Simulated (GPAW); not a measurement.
# 1T-NiO2 monolayer: simulated STM images, part 2 of 2

Wanted: filled- and empty-state images of 1T-NiO2 monolayer, with its work function.

GPAW 26.7.0; GPAW, PAW setups; layer in a repeated cell with vacuum, relaxation of atoms and in-plane cell (the session's first sound run).

So far. Step 2 (Relaxation): The relaxation lowered the energy of the cell by 0.810 eV (energies extrapolated to zero smearing; the optimiser's log prints free energies). The largest force left on a free atom is 0.0021 eV/Å.

## (3) The slab's potential (continued)

Level of this step: GPAW, PAW setups; slab in vacuum (GPAW).

Tip height over the top atom over a1 and a2. Sample bias 1.5 V, constant current at the mean current 3.5 Å over the top atom.

Values in Å, 15 rows by 15 columns:
```
3.48 3.48 3.49 3.49 3.49 3.54 3.60 3.62 3.60 3.54 3.49 3.49 3.49 3.48 3.48
3.48 3.49 3.48 3.40 3.43 3.55 3.61 3.61 3.55 3.43 3.40 3.48 3.49 3.48 3.48
3.50 3.49 3.40 3.39 3.47 3.51 3.52 3.51 3.47 3.39 3.40 3.49 3.50 3.48 3.48
3.51 3.49 3.43 3.47 3.49 3.50 3.50 3.49 3.47 3.43 3.49 3.51 3.50 3.49 3.50
3.52 3.54 3.55 3.51 3.50 3.51 3.50 3.51 3.55 3.54 3.52 3.51 3.50 3.50 3.51
3.55 3.60 3.61 3.52 3.50 3.50 3.52 3.61 3.60 3.55 3.52 3.51 3.51 3.51 3.52
3.60 3.62 3.61 3.51 3.49 3.51 3.61 3.62 3.60 3.51 3.50 3.50 3.50 3.50 3.51
3.60 3.60 3.55 3.47 3.47 3.55 3.60 3.60 3.50 3.49 3.49 3.49 3.49 3.49 3.50
3.55 3.54 3.43 3.39 3.43 3.54 3.55 3.51 3.49 3.49 3.49 3.49 3.49 3.49 3.51
3.52 3.49 3.40 3.40 3.49 3.52 3.52 3.50 3.49 3.49 3.50 3.49 3.49 3.50 3.52
3.51 3.49 3.48 3.49 3.51 3.51 3.51 3.50 3.49 3.49 3.49 3.49 3.50 3.51 3.51
3.50 3.49 3.49 3.50 3.50 3.50 3.51 3.50 3.49 3.49 3.49 3.50 3.51 3.50 3.50
3.48 3.48 3.48 3.48 3.49 3.50 3.51 3.50 3.49 3.49 3.50 3.51 3.50 3.49 3.48
3.48 3.48 3.48 3.48 3.50 3.51 3.52 3.51 3.50 3.51 3.52 3.51 3.50 3.48 3.48
3.48 3.48 3.48 3.50 3.51 3.52 3.55 3.60 3.60 3.55 3.52 3.51 3.50 3.48 3.48
```
Columns: a1 from 0 to 0.933; rows upwards: a2 from 0 to 0.933.

Local density of states summed over the bias window over a1 and a2. Sample bias 1.5 V, constant height 3.5 Å over the top atom.

Ten even steps from '_' (2.35 × 1e-6 arbitrary) to '@' (3.00 × 1e-6 arbitrary):
```
__::--====++%%@@%%++====--::__
..----::--++%%%%++--::----..__
====::::--==++==--::::====::::
++==------++++------==++==::==
++++++==++++++==++++++**====**
**%%%%++++++++%%%%******++****
##@@%%==--==%%@@##++========++
##%%++----++%%##==--::::::--==
**++--::--++**++--::::::::--++
++==::::==++**==::::--::::==**
++==--==++****==::::::::==****
==----======++==::::::==++====
..::..::::==**==----==**==::::
______::==****++==++****==::__
____..==++++**####**++++==..__
```
Columns: a1 from 0 to 0.933; rows upwards: a2 from 0 to 0.933.

The layer is gapped, so the Fermi level lies somewhere inside the gap, set by smearing and numerics, and these work functions are no property of the material; the band edges below the vacuum level are. The potential is flat to 0.002 eV/Å where it is read, so the vacuum is wide enough.

## (4) A changed run

One more run, with changed settings.

run.py reads:

```python
import json
import numpy as np
from ase import Atoms
from gpaw import GPAW, PW

slab = Atoms(
    ['O', 'Ni', 'O'],
    positions=[
        [1.39939, 0.80794, 7.00000],
        [-0.00000, -0.00000, 7.96872],
        [-0.00000, 1.61588, 8.93744]],
    cell=[[2.79879, -0.0, 0.0], [-1.39939, 2.42382, 0.0], [0.0, 0.0, 15.9374]],
    pbc=[True, True, False])

slab.calc = GPAW(mode=PW(500), xc='pbe96', kpts={'size': (12, 12, 1), 'gamma': True},
                 occupations={'name': 'fermi-dirac', 'width': 0.05}, nbands='160%',
                 convergence={'density': 1e-05}, maxiter=100,
                 poissonsolver={'dipolelayer': 'xy'},
                 symmetry={'tolerance': 1e-3}, txt='slab.txt')
result = {}
energy = slab.get_potential_energy()
fermi = slab.calc.get_fermi_level()
v = slab.calc.get_electrostatic_potential().mean((0, 1)) - fermi
n = slab.calc.get_pseudo_density().mean((0, 1))
L = slab.cell[2, 2]
z = np.arange(len(v)) * L / len(v)
low, high = slab.positions[:, 2].min(), slab.positions[:, 2].max()
below, above = np.interp([low - 4.8, high + 4.8], z, v)
slopes = [np.interp(x, z, np.gradient(v, z)) for x in (low - 4.8, high + 4.8)]
eps = np.array([[slab.calc.get_eigenvalues(k, s) for k in range(len(slab.calc.get_ibz_k_points()))]
                for s in range(slab.calc.get_number_of_spins())]) - fermi
top, bottom = eps[eps < 0].max(), eps[eps > 0].min()
dipole = slab.get_dipole_moment()[2]
print(f'energy {energy:.4f} eV, Fermi level {fermi:.4f} eV, dipole {dipole:.5f} e A')
print(f'potential 4.8 A off the faces, from the Fermi level: lower {below:.4f} eV, upper {above:.4f} eV')
print(f'slope of the potential there: lower {slopes[0]:.5f}, upper {slopes[1]:.5f} eV/A')
print(f'nearest levels on the mesh: {top:.4f} and {bottom:.4f} eV')
print('magnetic moment', round(slab.get_magnetic_moment(), 3))
result.update(energy=energy, fermi=fermi, dipole=dipole, below=below, above=above, slopes=slopes, edges=[top, bottom],
              z=z.tolist(), v=v.tolist(), n=n.tolist(), positions=slab.positions.tolist(),
              forces=slab.get_forces(apply_constraint=False).tolist(), moments=slab.get_magnetic_moments().tolist())
json.dump(result, open('result.json', 'w'))
```

Started as:

```bash
$ OMP_NUM_THREADS=1 OPENBLAS_NUM_THREADS=1 python run.py
```

Log:

```text
NameError: Unknown functional: pbe96.
```

The job ended after 0.68 s (1 thread of Arm Neoverse V2, shared host; peak memory 0.1 GiB).

The input was rejected at the start.

The program's message: “NameError: Unknown functional: pbe96.”

The change that led to it: xc = "pbe96".

## (5) What came out

| Property | Result |
| --- | --- |
| work function, upper and lower face (Fermi level placed in the gap by the smearing) | 7.465 and 7.474 eV |
| ionisation energy from the upper face (highest filled level on the mesh) | 8.16 eV |
| electron affinity from the upper face (lowest empty Kohn-Sham level on the mesh) | 6.80 eV |
| dipole along the normal | 3.9e-4 e Å, near the numerical noise |
| corrugation at -2 V | 0.222 Å as printed, 0.11 Å or less without short-wave noise |
| corrugation at -1 V | 0.232 Å as printed, 0.078 Å or less without short-wave noise |
| corrugation at 1.5 V | 0.226 Å as printed, 0.063 Å or less without short-wave noise |

**Reading.** At -2 V, -1 V and 1.5 V GPAW's map carries short-wave noise, which can't be real at this height: without waves under 1.5 Å it spans 0.11 Å against 0.22 Å printed, 0.078 Å against 0.23 Å printed and 0.063 Å against 0.23 Å printed. The reading below uses the filtered value, which may still be too high. The corrugation at constant current is largest at -2 V, where the tip height varies by 0.11 Å over the cell. Negative sample bias images filled states, positive bias empty ones. The levels nearest the Fermi level on the mesh lie 1.36 eV apart, so the slab is gapped there: the smearing puts the Fermi level inside the gap, and from either face the ionisation energy is the work function plus 0.69 eV. Both are Kohn-Sham levels on the mesh, and semilocal gaps are too small, so the affinity tends to come out too large and the ionisation energy too small. The images are of Tersoff-Hamann type: an s-wave tip, no tip-sample forces, heights closer than in a microscope. The starting lattice was a guess from atomic radii; the relaxation moved it by 8 %. Biases count from a Fermi level whose place in the gap is arbitrary, so only their reach past the band edges has a meaning. The small printed dipole stands for a step of -10 meV from the lower to the upper face, and the probes find -8.3 meV; values this small are near the numerical noise of both. The runs had no spin polarisation, so a magnetic state, which thin layers of d-metal atoms can have, wasn't tested. The layer's cell and atoms come from the relaxation; spin-orbit coupling and temperature are left out.

[Logs are printed without paths, hosts, clocks, repeated set-up lines and the standing remarks that a program may print on its own settings, such as how far it seeks lower states.]

[Hosts, paths, dates, database ids (printed as entryN), source tags and the programs' standing remarks are cut or masked in the printed files.]
